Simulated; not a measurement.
# Transmission past a defect: Al wire of staggered 3-rings, O in place of one Al

Wanted: the relaxed defect and the transmission past it, beside the channels of the perfect wire.

Main program and level: unnamed code; DFT PBE, plane waves, PAW; relaxation of a wire's period, in the first sound run; inputs show where later runs differ.

Most raw output is cut from this account.

**1. The structure**

The cell holds 6 atoms: 6 Al. Its edges and angles: a = 10.033 Å, b = 9.600 Å, c = 4.685 Å, α = 90.0°, β = 90.0°, γ = 90.0°. Vacuum lies along a and b. The structure's axis is c.

**2. Relaxing the period**

Band widths follow the bond lengths, so the wire is relaxed first. The atoms and the third cell vector are free; the box across stays fixed as vacuum. A Fermi-Dirac smearing is set since the result may be a metal. The pressure printed is a third of the stress's trace over the whole box, vacuum included; only the stress along the axis is relaxed.

input.yaml reads:

```yaml
crystal:
  lattice:
    - [10.033, 0.0, 0.0]
    - [0.0, 9.6, 0.0]
    - [0.0, 0.0, 4.6850066894]
  atoms:
    - { symbol: Al, position: [0.419432704, 0.645789288, 0.0] }
    - { symbol: Al, position: [0.419432704, 0.354166667, 0.0] }
    - { symbol: Al, position: [0.661085743, 0.499977978, 0.0] }
    - { symbol: Al, position: [0.33888169, 0.499977978, 0.5] }
    - { symbol: Al, position: [0.58053473, 0.645789288, 0.5] }
    - { symbol: Al, position: [0.58053473, 0.354166667, 0.5] }
kpoints:
  mp_grid: { grid: [1, 1, 18] }
scf:
  occupations: { method: fermi_dirac, width: 0.05 }
hamiltonian:
  xc: pbe
relax:
  cell: { fix: [a, b, alpha, beta, gamma] }
  max_steps: 60
```

The run is started by

```
$ dft run input.yaml --threads 4 --pin off --max-ram 16384MiB --backend cpu --events-out ev --progress --plain --runs-dir out
```

Run time: 12 s. Hardware: 4 threads of Arm Neoverse V1, shared host; peak memory 0.65 GiB.

Step by step:

| step | energy less that of the first step (eV) | largest force component (eV/Å) | pressure (GPa) | volume (Å³) |
| --- | --- | --- | --- | --- |
| 1 | 0.0000 | 0.0477 | -1.23 | 451.24 |
| 2 | -0.2878 | 0.0388 | -0.61 | 429.22 |
| 3 | -0.3553 | 0.1547 | 0.11 | 414.32 |
| 4 | -0.3515 | 0.0809 | -0.20 | 408.77 |
| 5 | -0.3651 | 0.0091 | -0.11 | 413.16 |
| 6 | -0.3648 | 0.0311 | -0.13 | 414.49 |
| 7 | -0.3654 | 0.0038 | -0.14 | 413.89 |
| 8* | -0.3640 | 0.0038 | -0.14 | 413.89 |

Relaxation steps marked * repeat the geometry before them on a plane-wave basis chosen anew for their cell, so energy and pressure can jump there. Relaxation steps 4, 6 were tried and not accepted.

The run keeps the 8 symmetry operations that it works with, so distortions that break them were not tested.

| cell as run | before | after | change |
| --- | --- | --- | --- |
| c (Å) | 4.685 | 4.297 | -8.3 % |

The atoms that moved most (Å, along periodic axes as changes of fractional coordinates times the final cell, across vacuum about the mean position):

| atom | dx | dy | dz | length |
| --- | --- | --- | --- | --- |
| Al3 | 0.028 | 0.000 | 0.000 | 0.028 |
| Al4 | -0.028 | 0.000 | 0.000 | 0.028 |
| Al1 | -0.009 | 0.025 | 0.000 | 0.026 |
| Al5 | 0.009 | 0.025 | 0.000 | 0.026 |
| Al2 | -0.009 | -0.025 | 0.000 | 0.026 |
| Al6 | 0.009 | -0.025 | 0.000 | 0.026 |

Final coordinates:

```xyz
6
Lattice="10.0330 0.0000 0.0000 0.0000 9.6000 0.0000 0.0000 0.0000 4.2972" Properties=species:S:1:pos:R:3
Al    4.1991    6.2241    0.0000
Al    4.1991    3.3755    0.0000
Al    6.6609    4.7998    0.0000
Al    3.3718    4.7998    2.1486
Al    5.8335    6.2241    2.1486
Al    5.8335    3.3755    2.1486
```

Numbers from this step:

```
energy at zero smearing    : -3220.3843 eV
cell length along the wire : 4.297 Å
```

The cell's length comes to 4.297 Å with spin left out.

**3. The perfect wire**

This step: DFT PBE, plane waves, PAW; channels and complex bands of a perfect wire.

At the relaxed period the Bloch states of the perfect wire are found at each energy: those that move forward count the open channels, and those that decay describe how a disturbance dies away inside the wire itself. An energy step of 0.035 eV is under the 0.039 eV that the program asks for its thermal average at 300 K.

input.yaml reads:

```yaml
crystal:
  lattice:
    - [10.033, 0.0, 0.0]
    - [0.0, 9.6, 0.0]
    - [0.0, 0.0, 4.2971976369]
  atoms:
    - { symbol: Al, position: [0.418531576, 0.648345437, 0.0] }
    - { symbol: Al, position: [0.418531576, 0.351610519, 0.0] }
    - { symbol: Al, position: [0.663898635, 0.499977978, 0.0] }
    - { symbol: Al, position: [0.336068799, 0.499977978, 0.5] }
    - { symbol: Al, position: [0.581435858, 0.648345437, 0.5] }
    - { symbol: Al, position: [0.581435858, 0.351610519, 0.5] }
kpoints:
  mp_grid: { grid: [1, 1, 19] }
scf:
  occupations: { method: fermi_dirac, width: 0.05 }
hamiltonian:
  xc: pbe
output:
  transmission:
    e_range: [-1.26, 1.26]
    de: 0.035
    kmesh: [1, 1]
    reduced_basis: true
    leads: [[0, 0]]
basis:
  ecutwfc: "350 eV"
```

Wall time 41 s (4 threads); peak memory 0.92 GiB.

This step gave:

```yaml
energy_at_zero_smearing: -3220.3649 eV
channels_at_the_energy_nearest_the_fermi_level_one_spin: 6
conductance_of_the_lead_as_this_run_defines_it: 6.000 G₀
band_gap: 0 eV
```

The open channels of the lead, one spin by energy, zero at the Fermi level:

energy (eV), open channels of the lead, one spin and a bar from the least value:
```
    -1.26       5.00 ###############
    -1.19       5.00 ###############
    -1.08       5.00 ###############
    -1.01       5.00 ###############
    -0.91       5.00 ###############
    -0.84       5.00 ###############
    -0.73       6.00 ##############################
    -0.67       6.00 ##############################
    -0.56       6.00 ##############################
    -0.49       6.00 ##############################
    -0.39       6.00 ##############################
    -0.32       6.00 ##############################
    -0.21       6.00 ##############################
    -0.14       6.00 ##############################
    -0.04       6.00 ##############################
     0.00       6.00 ##############################
     0.04       6.00 ##############################
     0.14       6.00 ##############################
     0.21       6.00 ##############################
     0.32       6.00 ##############################
     0.39       6.00 ##############################
     0.49       6.00 ##############################
     0.56       6.00 ##############################
     0.67       6.00 ##############################
     0.73       6.00 ##############################
     0.84       4.00 
     0.91       4.00 
     1.01       4.00 
     1.08       4.00 
     1.19       4.00 
     1.26       5.00 ###############
```

The slowest values at each energy, most degenerate partners merged, listed up to 1.5 1/Å. Im kz of the slowest decaying states against energy, zero at the Fermi level:

| energy (eV) | decay 1 (Å⁻¹) | decay 2 (Å⁻¹) | decay 3 (Å⁻¹) | decay 4 (Å⁻¹) |
| --- | --- | --- | --- | --- |
| -1.190 | 0.0567 | 0.847 | 0.879 | 0.932 |
| -1.015 | 0.0467 | 0.817 | 0.850 | 0.906 |
| -0.805 | 0.0152 | 0.779 | 0.815 | 0.872 |
| -0.595 | 0.740 | 0.778 | 0.837 | 0.845 |
| -0.385 | 0.698 | 0.738 | 0.801 | 0.809 |
| -0.210 | 0.661 | 0.704 | 0.769 | 0.777 |
| 0.000 | 0.614 | 0.659 | 0.729 | 0.737 |
| 0.210 | 0.563 | 0.610 | 0.685 | 0.695 |
| 0.385 | 0.517 | 0.566 | 0.647 | 0.657 |
| 0.595 | 0.455 | 0.505 | 0.597 | 0.608 |
| 0.805 | 0.0141 | 0.383 | 0.433 | 0.540 |
| 1.015 | 0.0548 | 0.0583 | 0.294 | 0.336 |
| 1.190 | 0.0699 | 0.0725 | 0.189 | 0.197 |

By hand: the program gives 4.8266 × 10^14 S/m² over the cell's cross-section of 96.32 Å² = 9.632 × 10^-19 m², so one cell conducts 4.649 × 10^-4 S. Divided by G0 = 2e²/h = 7.748 × 10^-5 S this is 6.00 G0, a resistance of 2.15 kΩ.

At the computed energy nearest the Fermi level there are 6 channels a spin, and the thermal average gives 6.00 G₀.

**4. Relaxation of the scattering region**

This step: DFT PBE, plane waves, PAW; relaxation of a junction in a wire, ends held.

System of this step: Al wire of staggered 3-rings, O in place of one Al. The cell holds 42 atoms: 41 Al and 1 O. Its edges and angles: a = 10.033 Å, b = 9.600 Å, c = 30.080 Å, α = 90.0°, β = 90.0°, γ = 90.0°. Regions: held atoms, 24 atoms (24 Al); free atoms, 18 atoms (17 Al and 1 O). Vacuum lies along a and b. The structure's axis is c.

18 atoms at the defect are free to relax, while 24 stay where the perfect wire has them, so that the ends still repeat as a lead. The cutoff is set under the files' recommended one to save time.

input.yaml reads:

```yaml
crystal:
  lattice:
    - [10.033, 0.0, 0.0]
    - [0.0, 9.6, 0.0]
    - [0.0, 0.0, 30.0803834585]
  atoms:
    - { symbol: Al, position: [0.418531576, 0.648345437, 0.0] }
    - { symbol: Al, position: [0.418531576, 0.351610519, 0.0] }
    - { symbol: Al, position: [0.663898635, 0.499977978, 0.0] }
    - { symbol: Al, position: [0.336068799, 0.499977978, 0.071428571] }
    - { symbol: Al, position: [0.581435858, 0.648345437, 0.071428571] }
    - { symbol: Al, position: [0.581435858, 0.351610519, 0.071428571] }
    - { symbol: Al, position: [0.418531576, 0.648345437, 0.142857143] }
    - { symbol: Al, position: [0.418531576, 0.351610519, 0.142857143] }
[... 30 atom lines left out ...]
    - { symbol: Al, position: [0.663898635, 0.499977978, 0.857142857] }
    - { symbol: Al, position: [0.336068799, 0.499977978, 0.928571429] }
    - { symbol: Al, position: [0.581435858, 0.648345437, 0.928571429] }
    - { symbol: Al, position: [0.581435858, 0.351610519, 0.928571429] }
magnetization:
  spin_polarized: true
kpoints:
  mp_grid: { grid: [1, 1, 1] }
scf:
  occupations: { method: fermi_dirac, width: 0.1 }
hamiltonian:
  xc: pbe
relax:
  constraints:
    - { sites: [0, 1, 2, 3, 4, 5, 6, 7, 8, 9, 10, 11, 30, 31, 32, 33, 34, 35, 36, 37, 38, 39, 40, 41] }
  f_tol: 0.06
  max_steps: 35
basis:
  ecutwfc: "350 eV"
```

The job ended after 6.1 min (4 threads; peak memory 2 GiB).

The run stopped without converging, so none of its numbers is a property of the system.

The program's message: “Error: geometry relaxation did not converge after 35 steps: max|allowed force component| = 6.06e-2 eV/Å (threshold 6.0e-2). Raise `relax.max_steps` over both its present limit and 35, loosen `relax.f_ …”

**5. The open system**

This step: DFT PBE, plane waves, PAW; transmission of a junction in a wire.

The cell is now read as a scatterer between two semi-infinite leads, named by two sites one period apart. The scattering states in its self-consistent potential are matched to the leads' states at each energy. One point across is taken, as for a wire in vacuum.

input.yaml reads:

```yaml
crystal:
  lattice:
    - [10.033, 0.0, 0.0]
    - [0.0, 9.6, 0.0]
    - [0.0, 0.0, 30.0803834585]
  atoms:
    - { symbol: Al, position: [0.4185315459, 0.6483454167, 0.0] }
    - { symbol: Al, position: [0.4185315459, 0.3516105208, 0.0] }
    - { symbol: Al, position: [0.6638986345, 0.4999780208, 0.0] }
    - { symbol: Al, position: [0.336068773, 0.4999780208, 0.0714285775] }
    - { symbol: Al, position: [0.5814358617, 0.6483454167, 0.0714285775] }
    - { symbol: Al, position: [0.5814358617, 0.3516105208, 0.0714285775] }
    - { symbol: Al, position: [0.4185315459, 0.6483454167, 0.1428571549] }
    - { symbol: Al, position: [0.4185315459, 0.3516105208, 0.1428571549] }
[... 30 atom lines left out ...]
    - { symbol: Al, position: [0.6638986345, 0.4999780208, 0.8571428631] }
    - { symbol: Al, position: [0.336068773, 0.4999780208, 0.9285714405] }
    - { symbol: Al, position: [0.5814358617, 0.6483454167, 0.9285714405] }
    - { symbol: Al, position: [0.5814358617, 0.3516105208, 0.9285714405] }
magnetization:
  spin_polarized: true
kpoints:
  mp_grid: { grid: [1, 1, 3] }
scf:
  occupations: { method: fermi_dirac, width: 0.05 }
hamiltonian:
  xc: pbe
output:
  transmission:
    e_range: [-1.26, 1.26]
    de: 0.035
    kmesh: [1, 1]
    reduced_basis: true
    leads: [[36, 0]]
  dos: { projected: true, e_range: [-4, 3] }
  write_potential: true
  write_density: true
  volumetric_format: npy
  elf: true
basis:
  ecutwfc: "350 eV"
```

Wall time 5.2 min (4 threads); peak memory 4 GiB; 17 min of CPU time.

Numbers from this step:

```
energy at zero smearing                                       : -22574.0430 eV
transmission at the energy nearest the Fermi level, spin up   : 2.594
transmission at the energy nearest the Fermi level, spin down : 2.594
channels at the energy nearest the Fermi level, spin up       : 6
channels at the energy nearest the Fermi level, spin down     : 6
step of the lead's Hamiltonian                                : 66.7 meV
conductance of the junction                                   : 2.433 G₀
```

Table of transmission by energy, zero at the Fermi level:

| energy (eV) | spin up | spin down |
| --- | --- | --- |
| -1.26 | 2.37 | 2.37 |
| -1.19 | 2.67 | 2.67 |
| -1.08 | 2.98 | 2.98 |
| -1.05 | 3.00 | 3.00 |
| -1.01 | 2.96 | 2.96 |
| -0.91 | 2.69 | 2.69 |
| -0.84 | 2.51 | 2.51 |
| -0.73 | 2.52 | 2.52 |
| -0.67 | 2.72 | 2.72 |
| -0.56 | 2.76 | 2.76 |
| -0.49 | 2.76 | 2.76 |
| -0.39 | 2.48 | 2.48 |
| -0.35 | 2.72 | 2.72 |
| -0.32 | 2.70 | 2.70 |
| -0.21 | 2.56 | 2.56 |
| -0.14 | 2.60 | 2.60 |
| -0.04 | 2.22 | 2.22 |
| 0.00 | 2.59 | 2.59 |
| 0.04 | 2.59 | 2.59 |
| 0.14 | 2.55 | 2.55 |
| 0.21 | 2.45 | 2.45 |
| 0.32 | 2.50 | 2.50 |
| 0.39 | 2.49 | 2.49 |
| 0.49 | 2.48 | 2.48 |
| 0.56 | 2.48 | 2.48 |
| 0.67 | 2.46 | 2.46 |
| 0.73 | 2.44 | 2.44 |
| 0.84 | 2.24 | 2.24 |
| 0.91 | 2.06 | 2.06 |
| 1.01 | 1.68 | 1.68 |
| 1.08 | 1.59 | 1.59 |
| 1.19 | 1.57 | 1.57 |
| 1.26 | 1.57 | 1.57 |

The open channels of the lead by energy, zero at the Fermi level:

| energy (eV) | spin up | spin down |
| --- | --- | --- |
| -1.26 | 5 | 5 |
| -1.19 | 5 | 5 |
| -1.08 | 5 | 5 |
| -1.01 | 5 | 5 |
| -0.91 | 5 | 5 |
| -0.84 | 5 | 5 |
| -0.73 | 6 | 6 |
| -0.67 | 6 | 6 |
| -0.56 | 6 | 6 |
| -0.49 | 6 | 6 |
| -0.39 | 5 | 5 |
| -0.32 | 6 | 6 |
| -0.21 | 6 | 6 |
| -0.14 | 6 | 6 |
| -0.04 | 5 | 5 |
| 0.00 | 6 | 6 |
| 0.04 | 6 | 6 |
| 0.14 | 6 | 6 |
| 0.21 | 6 | 6 |
| 0.32 | 6 | 6 |
| 0.39 | 6 | 6 |
| 0.49 | 6 | 6 |
| 0.56 | 6 | 6 |
| 0.67 | 6 | 6 |
| 0.73 | 6 | 6 |
| 0.84 | 5 | 5 |
| 0.91 | 4 | 4 |
| 1.01 | 4 | 4 |
| 1.08 | 4 | 4 |
| 1.19 | 4 | 4 |
| 1.26 | 4 | 4 |

Projected DOS an atom over height of the atomic layer and energy from the Fermi level.  broadened by a Gaussian of 0.15 eV, since few k-points sample the long cell.

Ten even steps from '_' (0.14 states/eV) to '@' (1.21 states/eV), each cell a mean:
```
@@@@@@##==========..--==--::====++##%%@@
++==++**==----++--..--::::::--::======++
::::..----::::--..::::::..::--::::::::..
..::....::......::..::::__::::..::..::..
::--::::==::::..::__::::........--::::--
--::--::--..::..::__::::........--::::--
==::--::==..::::--__::--..::....==::--..
--::--::----::----..::==::::::::==::--::
..--::------------..::++==++--------::--
::--::==--==##**++..::++**@@##++----::--
--------==##@@####::::++**@@%%**==------
++====++++####==**::--**++****##++**====
++++++++++++--..--..::==----==**++**++++
==++**++--::..__::__::......::::--****==
******==::....__..______..__....::==****
----::::......__..__..__..__........::::
________..______..................______
________________..................______
________..______..::....::........______
________________..::__....______________
________..____....::____::______..______
..______..____....::__....______..______
```
Columns: height of the atomic layer (Å) from 0 to 27.9 (not evenly spaced); rows upwards: energy from the Fermi level (eV) from -3.98 to 1.47.

ELF in the cb plane at fractional x = 0.468, with atoms of Al and O within 0.2 Å of it. It is the smooth field of the valence electrons, not physical close to the nuclei.

Ten even steps from '0' (0.00) to '9' (0.93), each cell a mean:
```
00000000000000000000000100000000000000000000
00000000111111222100012332000000011122222110
11111112233333345420136775200000122344554432
22222234555544577742368897400001234556777654
44444456777655689852588578510012356677788876
66666677898765789721588578511234567777799997
77777776799865688321167887423455678876799986
77777852268765578311034553126766678886689951
66677741037654567633444310017876457776568730
55666642246555677777777740027775225765445643
45554455665566567766678885357764336765323566
45554445655552115765567887666655567875323566
45554345666651433775556665555555678864444566
56655444567873125876545443334556688411477765
66666641258888668876443322234566787211599841
76677752158888888764322111234556677423899830
76678885578876666543211101123445567778999963
65667888888754333221100000112233356788999877
44455678887532111100000000001111234667777777
32333456665311000000000000000000012344444555
11111233432100000000000000000000000111222223
00000111110000000000000000000000000000000001
00000000000000000000000000000000000000000000
00000000000000000000000000000000000000000000
```
Columns run along c (16.0 Å, from fractional 0.20 to 0.73 of the cell), rows up along b (9.6 Å). Atoms in or near the plane, at fractional coordinates: Al at (0.37, 0.47), Al at (0.42, 0.70), O at (0.47, 0.79).

Valence density in the cb plane at fractional x = 0.468, with atoms of Al and O within 0.2 Å of it. It is the smooth field of the valence electrons, not physical close to the nuclei.

Ten steps, logarithmic in the rise over the least value, from '0' (0.0 e/Å³) to '9' (6.5 e/Å³), each cell a mean:
```
00000000000000000000000000000000000000000000
00000000000000000000001110000000000000000000
00000000000000000000113332100000000000000000
00000000000011111111246774210000000111111100
00000111111111112222358996310000111112222111
11111122222222222222358996321111112222222222
22222222333222223211246765322222222332333332
22223322233322223211233443222222233333333332
33333322223222223322233321123333333332223322
33333332223222233333323322123333223332222222
22222233332222233322222332233333223322222223
22222223322222222322222222222222333332222222
22222223333332112322222222222222233332222223
23332333333332122221111111111222233222233333
33333332233332222211111000111112223211233322
32233332223222221110000000000111122222333322
22222332222211111000000000000000112222333322
21122222221110000000000000000000001112222222
11111111111000000000000000000000000001111111
00000000000000000000000000000000000000000000
00000000000000000000000000000000000000000000
00000000000000000000000000000000000000000000
00000000000000000000000000000000000000000000
00000000000000000000000000000000000000000000
```
Columns run along c (16.0 Å, from fractional 0.20 to 0.73 of the cell), rows up along b (9.6 Å). Atoms in or near the plane, at fractional coordinates: Al at (0.37, 0.47), Al at (0.42, 0.70), O at (0.47, 0.79).

[end of part 1 of 2]

[Logs are printed without paths, hosts, clocks, repeated set-up lines and the standing remarks that a program may print on its own settings, such as how far it seeks lower states.]

[Hosts, paths, dates, database ids (printed as entryN), source tags and the programs' standing remarks are cut or masked in the printed files.]
